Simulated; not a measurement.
# Br on Mo(110): change of the work function

Aim: the work function of Mo(110) at several coverages of Br (hollow site), and the dipole that each adsorbate carries.

Calculated with an electronic-structure code; plane-wave DFT, PBE, built-in PAW.

This is a report of a sequence of runs, with most program output left out.

**1. Set-up**

The cell holds 4 atoms: 4 Mo. Its edges and angles: a = 2.728 Å, b = 2.728 Å, c = 24.682 Å, α = 90.0°, β = 90.0°, γ = 70.5°. Vacuum lies along c.

**2. The clean slab**

The bare slab comes first, as the zero from which every change is counted. The two lowest layers are held at bulk places and the upper ones relax. The dipole correction removes the false field that a one-sided slab makes across the periodic vacuum, so each face gets a flat vacuum level of its own.

input.yaml

```yaml
crystal:
  lattice:
    - [2.2273863607, -1.575, 0.0]
    - [2.2273863607, 1.575, 0.0]
    - [0.0, 0.0, 24.6821590822]
  atoms:
    - { symbol: Mo, position: [0.0, 0.0, 0.3646358477] }
    - { symbol: Mo, position: [0.5, 0.5, 0.4548786159] }
    - { symbol: Mo, position: [0.0, 0.0, 0.5451213841] }
    - { symbol: Mo, position: [0.5, 0.5, 0.6353641523] }
kpoints:
  mp_grid: { grid: [12, 12, 1] }
hamiltonian:
  xc: pbe
scf:
  occupations: { method: fermi_dirac, width: 0.1 }
  convergence: { dr2_threshold: 1.0e-08 }
efield:
  axis: 3
  dipole_correction: true
  ramp_position: 0.97
  ramp_width: 0.06
relax:
  f_tol: 0.02
  max_steps: 60
  constraints: [{ sites: [0, 1] }]
output:
  write_potential: true
  write_density: true
  volumetric_format: npy
```

Command:

```console
$ dft run input.yaml --threads 4 --pin off --max-ram 16384MiB --backend cpu --events-out ev --progress --plain --runs-dir out
```

Elapsed: 26 s, on 4 threads of Arm Neoverse V1, shared host; peak memory 0.58 GiB; 1.7 min of CPU time.

Relaxation path:

| step | energy less that of the first step (eV) | largest force component (eV/Å) |
| --- | --- | --- |
| 1 | 0.0000 | 0.6071 |
| 2 | 0.0156 | 0.8030 |
| 3 | -0.0210 | 0.1718 |
| 4 | -0.0224 | 0.0062 |

Relaxation step 2 was tried and not accepted.

The run keeps the 4 symmetry operations that it works with, so distortions that break them were not tested.

The atoms that moved most (Å):

| atom | dx | dy | dz | length |
| --- | --- | --- | --- | --- |
| Mo4 | 0.000 | 0.000 | -0.059 | 0.059 |
| Mo3 | 0.000 | 0.000 | 0.022 | 0.022 |

Final coordinates:

```cif
data_structure
_symmetry_space_group_name_H-M 'P 1'
_symmetry_Int_Tables_number 1
_cell_length_a 2.7280
_cell_length_b 2.7280
_cell_length_c 24.6822
_cell_angle_alpha 90.000
_cell_angle_beta 90.000
_cell_angle_gamma 70.529
_cell_volume 173.18
loop_
_atom_site_label
_atom_site_type_symbol
_atom_site_fract_x
_atom_site_fract_y
_atom_site_fract_z
_atom_site_occupancy
Mo1 Mo 0.00000 0.00000 0.36464 1
Mo2 Mo 0.50000 0.50000 0.45488 1
Mo3 Mo 0.00000 0.00000 0.54602 1
Mo4 Mo 0.50000 0.50000 0.63297 1
```

Numbers from this step:

| Property | Result |
| --- | --- |
| energy at zero smearing | -19821.6053 eV |
| work function, upper face | 4.598 eV |
| work function, lower face | 4.696 eV |
| dipole along the normal | 0.003789 e·Å |
| step between the vacuum levels | -0.09771 eV |

Running mean over 2.227 Å of the planar mean; the ramp of the sawtooth is left out. Table of electron's electrostatic potential energy less the Fermi level by z:

| z (Å) | electron's electrostatic potential energy less the Fermi level (eV) |
| --- | --- |
| 4 | 4.69 |
| 5 | 4.68 |
| 6 | 4.55 |
| 7 | 3.21 |
| 8 | -5.98 |
| 9 | -12.4 |
| 10 | -12.7 |
| 11 | -12.9 |
| 12 | -12.7 |
| 13 | -12.8 |
| 14 | -13.4 |
| 15 | -13.3 |
| 16 | -11.5 |
| 17 | -1.49 |
| 18 | 3.99 |
| 19 | 4.54 |
| 20 | 4.59 |
| 21 | 4.60 |

The relaxation took 4 steps and lowered the energy by 0.022 eV; the largest force on the free atoms ends at 0.0062 eV/Å.

The work function of the upper face is 4.60 eV.

**3. The covered slab, k-mesh 4×4×1, coverage 0.111 ML**

System of this step: Br/Mo(110). The cell holds 37 atoms: 36 Mo and 1 Br. Cell: a = 8.184 Å, b = 8.184 Å, c = 27.004 Å, α = 90.0°, β = 90.0°, γ = 70.5°. Vacuum lies along c.

The clean slab as it ended is repeated in the plane and the adsorbate is set on one face; the cell's size fixes the coverage, and the k-mesh shrinks with it to keep the sampling density about even. Adsorbate and upper layers relax, since the dipole depends on the height.

input.yaml

```yaml
crystal:
  lattice:
    - [6.6821590821, -4.725, 0.0]
    - [6.6821590821, 4.725, 0.0]
    - [0.0, 0.0, 27.0044874923]
  atoms:
    - { symbol: Mo, position: [0.0, 0.0, 0.3332779414] }
    - { symbol: Mo, position: [0.1666666667, 0.1666666667, 0.4157600237] }
    - { symbol: Mo, position: [0.0, 0.0, 0.4990654282] }
    - { symbol: Mo, position: [0.1666666667, 0.1666666667, 0.5785393209] }
    - { symbol: Mo, position: [0.0, 0.3333333333, 0.3332779414] }
    - { symbol: Mo, position: [0.1666666667, 0.5, 0.4157600237] }
    - { symbol: Mo, position: [0.0, 0.3333333333, 0.4990654282] }
    - { symbol: Mo, position: [0.1666666667, 0.5, 0.5785393209] }
[... 25 atom lines left out ...]
    - { symbol: Mo, position: [0.8333333333, 0.8333333333, 0.4157600237] }
    - { symbol: Mo, position: [0.6666666667, 0.6666666667, 0.4990654282] }
    - { symbol: Mo, position: [0.8333333333, 0.8333333333, 0.5785393209] }
    - { symbol: Br, position: [0.28, 0.28, 0.6667220586] }
kpoints:
  mp_grid: { grid: [4, 4, 1] }
hamiltonian:
  xc: pbe
scf:
  occupations: { method: fermi_dirac, width: 0.1 }
  convergence: { dr2_threshold: 1.0e-08 }
efield:
  axis: 3
  dipole_correction: true
  ramp_position: 0.97
  ramp_width: 0.06
relax:
  f_tol: 0.02
  max_steps: 60
  constraints:
    - { sites: [0, 1, 4, 5, 8, 9, 12, 13, 16, 17, 20, 21, 24, 25, 28, 29, 32, 33] }
output:
  write_potential: true
  write_density: true
  volumetric_format: npy
```

It took 15 min on 4 threads; peak memory 9.5 GiB.

This run has no spin polarisation although its electron count is odd.

Step by step:

| step | energy less that of the first step (eV) | largest force component (eV/Å) |
| --- | --- | --- |
| 1 | 0.0000 | 1.1340 |
| 2 | -0.1902 | 0.3304 |
| 3 | -0.2103 | 0.3276 |
| 4 | -0.2201 | 0.1060 |
| 5 | -0.2234 | 0.0190 |

The run keeps the 2 symmetry operations that it works with, so distortions that break them were not tested.

The atoms that moved most (Å):

| atom | dx | dy | dz | length |
| --- | --- | --- | --- | --- |
| Br37 | 0.052 | 0.000 | -0.243 | 0.248 |
| Mo4 | -0.072 | 0.000 | 0.046 | 0.086 |
| Mo20 | 0.054 | 0.000 | -0.004 | 0.054 |
| Mo16 | 0.023 | 0.003 | 0.031 | 0.039 |
| Mo8 | 0.023 | -0.003 | 0.031 | 0.039 |
| Mo11 | 0.006 | 0.015 | -0.019 | 0.025 |
| Mo27 | 0.006 | -0.015 | -0.019 | 0.025 |
| Mo36 | 0.012 | 0.000 | -0.015 | 0.020 |

Final coordinates:

```xyz
37
Lattice="6.6822 -4.7250 0.0000 6.6822 4.7250 0.0000 0.0000 0.0000 27.0045" Properties=species:S:1:pos:R:3
Mo    0.0000    0.0000    9.0000
Mo    2.2274    0.0000   11.2274
Mo    0.0080    0.0000   13.4722
Mo    2.1554    0.0000   15.6695
Mo    2.2274    1.5750    9.0000
Mo    4.4548    1.5750   11.2274
Mo    2.2376    1.5758   13.4888
Mo    4.4776    1.5716   15.6544
Mo    4.4548    3.1500    9.0000
Mo    6.6822    3.1500   11.2274
Mo    4.4611    3.1654   13.4582
Mo    6.6848    3.1380   15.6259
Mo    2.2274   -1.5750    9.0000
Mo    4.4548   -1.5750   11.2274
Mo    2.2376   -1.5758   13.4888
Mo    4.4776   -1.5716   15.6544
Mo    4.4548    0.0000    9.0000
Mo    6.6822    0.0000   11.2274
Mo    4.4525    0.0000   13.4814
Mo    6.7357    0.0000   15.6196
Mo    6.6822    1.5750    9.0000
Mo    8.9095    1.5750   11.2274
Mo    6.6746    1.5790   13.4766
Mo    8.9088    1.5706   15.6160
Mo    4.4548   -3.1500    9.0000
Mo    6.6822   -3.1500   11.2274
Mo    4.4611   -3.1654   13.4582
Mo    6.6848   -3.1380   15.6259
Mo    6.6822   -1.5750    9.0000
Mo    8.9095   -1.5750   11.2274
Mo    6.6746   -1.5790   13.4766
Mo    8.9088   -1.5706   15.6160
Mo    8.9095    0.0000    9.0000
Mo   11.1369    0.0000   11.2274
Mo    8.9056    0.0000   13.4780
Mo   11.1489    0.0000   15.6078
Br    3.7943    0.0000   17.7619
```

This step gave:

* energy at zero smearing: -181180.0877 eV
* work function, upper face: 4.413 eV
* work function, lower face: 4.676 eV
* dipole along the normal: 0.09192 e·Å
* step between the vacuum levels: -0.2634 eV

Running mean over 2.227 Å of the planar mean; the ramp of the sawtooth is left out. Table of electron's electrostatic potential energy less the Fermi level by z:

z (Å), electron's electrostatic potential energy less the Fermi level (eV) and a bar from the least value:
```
      3.5        4.7 ##############################
      4.0        4.7 ##############################
      4.5        4.7 ##############################
      5.0        4.7 ##############################
      5.5        4.6 ##############################
      6.0        4.5 ##############################
      6.5        4.2 #############################
      7.0        3.2 ############################
      7.5       -0.1 ######################
      8.0       -6.0 ############
      8.5      -10.8 #####
      9.0      -12.4 ##
      9.5      -12.6 ##
     10.0      -12.7 #
     10.5      -12.8 #
     11.0      -12.9 #
     11.5      -12.9 #
     12.0      -12.7 #
     12.5      -12.7 #
     13.0      -12.8 #
     13.5      -13.0 #
     14.0      -13.3 
     14.5      -13.6 
     15.0      -13.3 #
     15.5      -12.8 #
     16.0      -11.8 ###
     16.5       -8.2 #########
     17.0       -2.8 ##################
     17.5        1.0 ########################
     18.0        2.4 ##########################
     18.5        3.1 ###########################
     19.0        3.7 ############################
     19.5        4.2 #############################
     20.0        4.4 ##############################
     20.5        4.4 ##############################
     21.0        4.4 ##############################
     21.5        4.4 ##############################
     22.0        4.4 ##############################
     22.5        4.4 ##############################
     23.0        4.4 ##############################
     23.5        4.4 ##############################
```

The relaxation took 5 steps and lowered the energy by 0.22 eV; the largest force on the free atoms ends at 0.019 eV/Å.

The covered face has 4.41 eV, -0.19 eV against the clean one; the bare back face has moved by -0.02 eV, a measure of how thin the slab is.

**4. Adsorbate added, k-mesh 6×6×1, coverage 0.25 ML**

System of this step: Br/Mo(110). The cell holds 17 atoms: 16 Mo and 1 Br. Cell: a = 5.456 Å, b = 5.456 Å, c = 27.004 Å, α = 90.0°, β = 90.0°, γ = 70.5°. Vacuum lies along c.

Another coverage, to see how the dipoles act on each other as their distance changes.

input.yaml

```yaml
crystal:
  lattice:
    - [4.4547727214, -3.15, 0.0]
    - [4.4547727214, 3.15, 0.0]
    - [0.0, 0.0, 27.0044874923]
  atoms:
    - { symbol: Mo, position: [0.0, 0.0, 0.3332779414] }
    - { symbol: Mo, position: [0.25, 0.25, 0.4157600237] }
    - { symbol: Mo, position: [0.0, 0.0, 0.4990654282] }
    - { symbol: Mo, position: [0.25, 0.25, 0.5785393209] }
    - { symbol: Mo, position: [0.0, 0.5, 0.3332779414] }
    - { symbol: Mo, position: [0.25, 0.75, 0.4157600237] }
    - { symbol: Mo, position: [0.0, 0.5, 0.4990654282] }
    - { symbol: Mo, position: [0.25, 0.75, 0.5785393209] }
    - { symbol: Mo, position: [0.5, 0.0, 0.3332779414] }
    - { symbol: Mo, position: [0.75, 0.25, 0.4157600237] }
    - { symbol: Mo, position: [0.5, 0.0, 0.4990654282] }
    - { symbol: Mo, position: [0.75, 0.25, 0.5785393209] }
    - { symbol: Mo, position: [0.5, 0.5, 0.3332779414] }
    - { symbol: Mo, position: [0.75, 0.75, 0.4157600237] }
    - { symbol: Mo, position: [0.5, 0.5, 0.4990654282] }
    - { symbol: Mo, position: [0.75, 0.75, 0.5785393209] }
    - { symbol: Br, position: [0.42, 0.42, 0.6667220586] }
kpoints:
  mp_grid: { grid: [6, 6, 1] }
hamiltonian:
  xc: pbe
scf:
  occupations: { method: fermi_dirac, width: 0.1 }
  convergence: { dr2_threshold: 1.0e-08 }
efield:
  axis: 3
  dipole_correction: true
  ramp_position: 0.97
  ramp_width: 0.06
relax:
  f_tol: 0.02
  max_steps: 60
  constraints: [{ sites: [0, 1, 4, 5, 8, 9, 12, 13] }]
output:
  dos: { projected: true, e_range: [-8, 4] }
  write_potential: true
  write_density: true
  volumetric_format: npy
  elf: true
```

Elapsed: 4.8 min, on 4 threads; peak memory 2.9 GiB; 18 min of CPU time.

Step by step:

| step | energy less that of the first step (eV) | largest force component (eV/Å) |
| --- | --- | --- |
| 1 | 0.0000 | 1.1346 |
| 2 | -0.1655 | 0.4301 |
| 3 | -0.2103 | 0.2467 |
| 4 | -0.2154 | 0.1743 |
| 5 | -0.2190 | 0.0572 |
| 6 | -0.2195 | 0.0155 |

Forces are held to the 2 operations that the run works with; a distortion that breaks them can't arise in this run.

The atoms that moved most (Å):

| atom | dx | dy | dz | length |
| --- | --- | --- | --- | --- |
| Br17 | 0.013 | 0.000 | -0.233 | 0.234 |
| Mo4 | -0.098 | 0.000 | 0.055 | 0.113 |
| Mo16 | 0.061 | 0.000 | -0.038 | 0.072 |
| Mo12 | 0.030 | 0.017 | 0.030 | 0.046 |
| Mo8 | 0.030 | -0.017 | 0.030 | 0.046 |
| Mo3 | 0.020 | 0.000 | -0.039 | 0.044 |
| Mo11 | 0.003 | 0.005 | 0.016 | 0.017 |
| Mo7 | 0.003 | -0.005 | 0.016 | 0.017 |

The relaxed structure:

```xyz
17
Lattice="4.4548 -3.1500 0.0000 4.4548 3.1500 0.0000 0.0000 0.0000 27.0045" Properties=species:S:1:pos:R:3
Mo    0.0000    0.0000    9.0000
Mo    2.2274    0.0000   11.2274
Mo    0.0200    0.0000   13.4378
Mo    2.1293    0.0000   15.6785
Mo    2.2274    1.5750    9.0000
Mo    4.4548    1.5750   11.2274
Mo    2.2299    1.5703   13.4929
Mo    4.4850    1.5580   15.6532
Mo    2.2274   -1.5750    9.0000
Mo    4.4548   -1.5750   11.2274
Mo    2.2299   -1.5703   13.4929
Mo    4.4850   -1.5580   15.6532
Mo    4.4548    0.0000    9.0000
Mo    6.6822    0.0000   11.2274
Mo    4.4496    0.0000   13.4732
Mo    6.7436    0.0000   15.5853
Br    3.7549    0.0000   17.7712
```

This step gave:

```
energy at zero smearing        : -82072.0842 eV
work function, upper face      : 4.269 eV
work function, lower face      : 4.653 eV
dipole along the normal        : 0.05952 e·Å
step between the vacuum levels : -0.3837 eV
```

The density of states has structure finer than the step of the table below, so its rows give means over 0.25 eV, whole bins alone (the curve runs from -8 to 1.38 eV). Peaks (eV: height): -3.700: 27.0, -3.190: 34.2, -2.920: 29.7, -2.740: 32.8, -2.530: 27.2, -2.020: 26.9, 1.110: 26.5.

Table of density of states by energy, zero at the Fermi level; means over each step:

| energy (eV) | density of states (states/eV a cell) |
| --- | --- |
| -7.00 | 0 |
| -6.75 | 0.381 |
| -6.50 | 0.981 |
| -6.25 | 1.07 |
| -6.00 | 1.88 |
| -5.75 | 4.47 |
| -5.50 | 3.98 |
| -5.25 | 5.21 |
| -5.00 | 14.5 |
| -4.75 | 17.5 |
| -4.50 | 17.9 |
| -4.25 | 18.0 |
| -4.00 | 17.6 |
| -3.75 | 24.4 |
| -3.50 | 19.6 |
| -3.25 | 22.3 |
| -3.00 | 23.5 |
| -2.75 | 24.2 |
| -2.50 | 18.9 |
| -2.25 | 22.0 |
| -2.00 | 20.7 |
| -1.75 | 23.0 |
| -1.50 | 22.4 |
| -1.25 | 18.1 |
| -1.00 | 14.9 |
| -0.75 | 13.2 |
| -0.50 | 13.4 |
| -0.25 | 12.6 |
| 0.00 | 13.9 |
| 0.25 | 16.4 |
| 0.50 | 19.6 |
| 0.75 | 21.2 |
| 1.00 | 23.9 |
| 1.25 | 23.3 |

Projected DOS per atom over height of the atomic layer and energy from the Fermi level. Layers: Mo4 Mo4 Mo4 Mo4 Br from below.

Ten even steps from '0' (0.00 states/eV) to '9' (3.47 states/eV), each cell a mean:
```
34430
43330
32230
31120
31120
31130
52240
43340
33330
44330
35531
33332
34321
14413
13329
00115
00006
00001
00000
00000
00000
00000
```
Columns: height of the atomic layer (Å) from 9 to 17.8; rows upwards: energy from the Fermi level (eV) from -7.96 to 1.34.

ELF in the ca plane at fractional y = 0.000, with atoms of Mo within 0.2 Å of it. It is the smooth field of the valence electrons, not physical close to the nuclei.

Ten even steps from '0' (0.00) to '9' (0.72), each cell a mean:
```
98973554553698973454556532000000000000000000
89843543454379843544455531000000000000000000
45435543455334334544455421000000000000000000
44345544456543345544555320000000000000000000
45435543455334434544454310000000000000000000
89843543454379853443444210000000000000000000
97973554553598984454454210000000000000000000
95874554553695794454554310000000000000000000
99953543453489973444455310000000000000000000
67534543454347633544455420000000000000000000
44345544456544345644455421000000000000000000
44345544456434346644455531000000000000000000
67534543454357634554455532000000000000000000
99963543453599963554456542000000000000000000
95874554553795884455566542000000000000000000
```
Columns run along c (16.0 Å, from fractional 0.32 to 0.92 of the cell), rows up along a (5.5 Å). Atoms in or near the plane, at fractional coordinates: Mo at (0.33, 0.00), Mo at (0.50, 0.00), Mo at (0.33, 0.50), Mo at (0.50, 0.50).

Electrostatic potential energy in the ca plane at fractional y = 0.000, with atoms of Mo within 0.2 Å of it. With pseudopotentials it is smooth inside the atoms' cores, unlike the true potential.

Ten even steps from '0' (-68 eV) to '9' (9 eV), each cell a mean:
```
00048999998510047999999999999999999999999999
42478999999743468999999999999999999999999999
77789998999987789999999999999999999999999999
88999998999998899998999999999999999999999999
77789998999987789998999999999999999999999999
42478999999752368999999999999999999999999999
00048999998610037999999999999999999999999999
00038999998500027999999999999999999999999999
20258999999730148999999999999999999999999999
65689999999875578998999999999999999999999999
88899998999988899998899999999999999999999999
88899998999988899998899999999999999999999999
65689999999865579999999999999999999999999999
20258999998620158999999999999999999999999999
00038999998500037999999999999999999999999999
```
Columns run along c (16.0 Å, from fractional 0.32 to 0.92 of the cell; values clipped at the 3rd and 97th percentile), rows up along a (5.5 Å). Atoms in or near the plane, at fractional coordinates: Mo at (0.33, 0.00), Mo at (0.50, 0.00), Mo at (0.33, 0.50), Mo at (0.50, 0.50).

Valence density in the ca plane at fractional y = 0.000, with atoms of Mo within 0.2 Å of it. It is the smooth field of the valence electrons, not physical close to the nuclei.

Values in e/Å³, 8 rows by 16 columns, each cell a mean:
```
4.4 1.0 0.3 0.3 2.9 2.7 0.3 0.2 0.1 0.0 0.0 0.0 0.0 0.0 0.0 0.0
0.6 0.3 0.3 0.3 0.5 0.4 0.3 0.3 0.1 0.0 0.0 0.0 0.0 0.0 0.0 0.0
1.2 0.4 0.3 0.3 0.8 0.9 0.3 0.3 0.1 0.0 0.0 0.0 0.0 0.0 0.0 0.0
5.5 1.3 0.3 0.3 3.5 3.8 0.3 0.2 0.1 0.0 0.0 0.0 0.0 0.0 0.0 0.0
4.4 1.0 0.3 0.3 2.7 3.0 0.3 0.3 0.1 0.0 0.0 0.0 0.0 0.0 0.0 0.0
0.6 0.3 0.3 0.3 0.5 0.5 0.3 0.4 0.1 0.0 0.0 0.0 0.0 0.0 0.0 0.0
1.2 0.4 0.3 0.3 0.9 0.8 0.3 0.3 0.1 0.0 0.0 0.0 0.0 0.0 0.0 0.0
5.5 1.3 0.3 0.3 3.9 3.6 0.3 0.2 0.1 0.0 0.0 0.0 0.0 0.0 0.0 0.0
```
Columns run along c (16.0 Å, from fractional 0.32 to 0.92 of the cell), rows up along a (5.5 Å). Atoms in or near the plane, at fractional coordinates: Mo at (0.33, 0.00), Mo at (0.50, 0.00), Mo at (0.33, 0.50), Mo at (0.50, 0.50).

The relaxation took 6 steps and lowered the energy by 0.22 eV; the largest force on the free atoms ends at 0.015 eV/Å.

By hand: a sheet of dipoles makes a step −p/(ε₀A) in the electron's potential. With e/ε₀ = 180.95 V·Å, p = 0.05952 e·Å and A = 28.07 Å², that is −180.95 × (0.05952) / 28.07 = -0.384 eV, and the two vacuum levels of the run differ by -0.384 eV.

The covered face has 4.27 eV, -0.33 eV against the clean one; the bare back face has moved by -0.04 eV, a measure of how thin the slab is.

(Part 1 of 2 ends here.)

[Logs are printed without paths, hosts, clocks, repeated set-up lines and the standing remarks that a program may print on its own settings, such as how far it seeks lower states.]

[Hosts, paths, dates, database ids (printed as entryN), source tags and the programs' standing remarks are cut or masked in the printed files.]

[Maps of the electrostatic potential energy from the program leave out the sawtooth potential of an applied field or a dipole correction, so their vacuum need not be flat; planar profiles and work functions include it.]
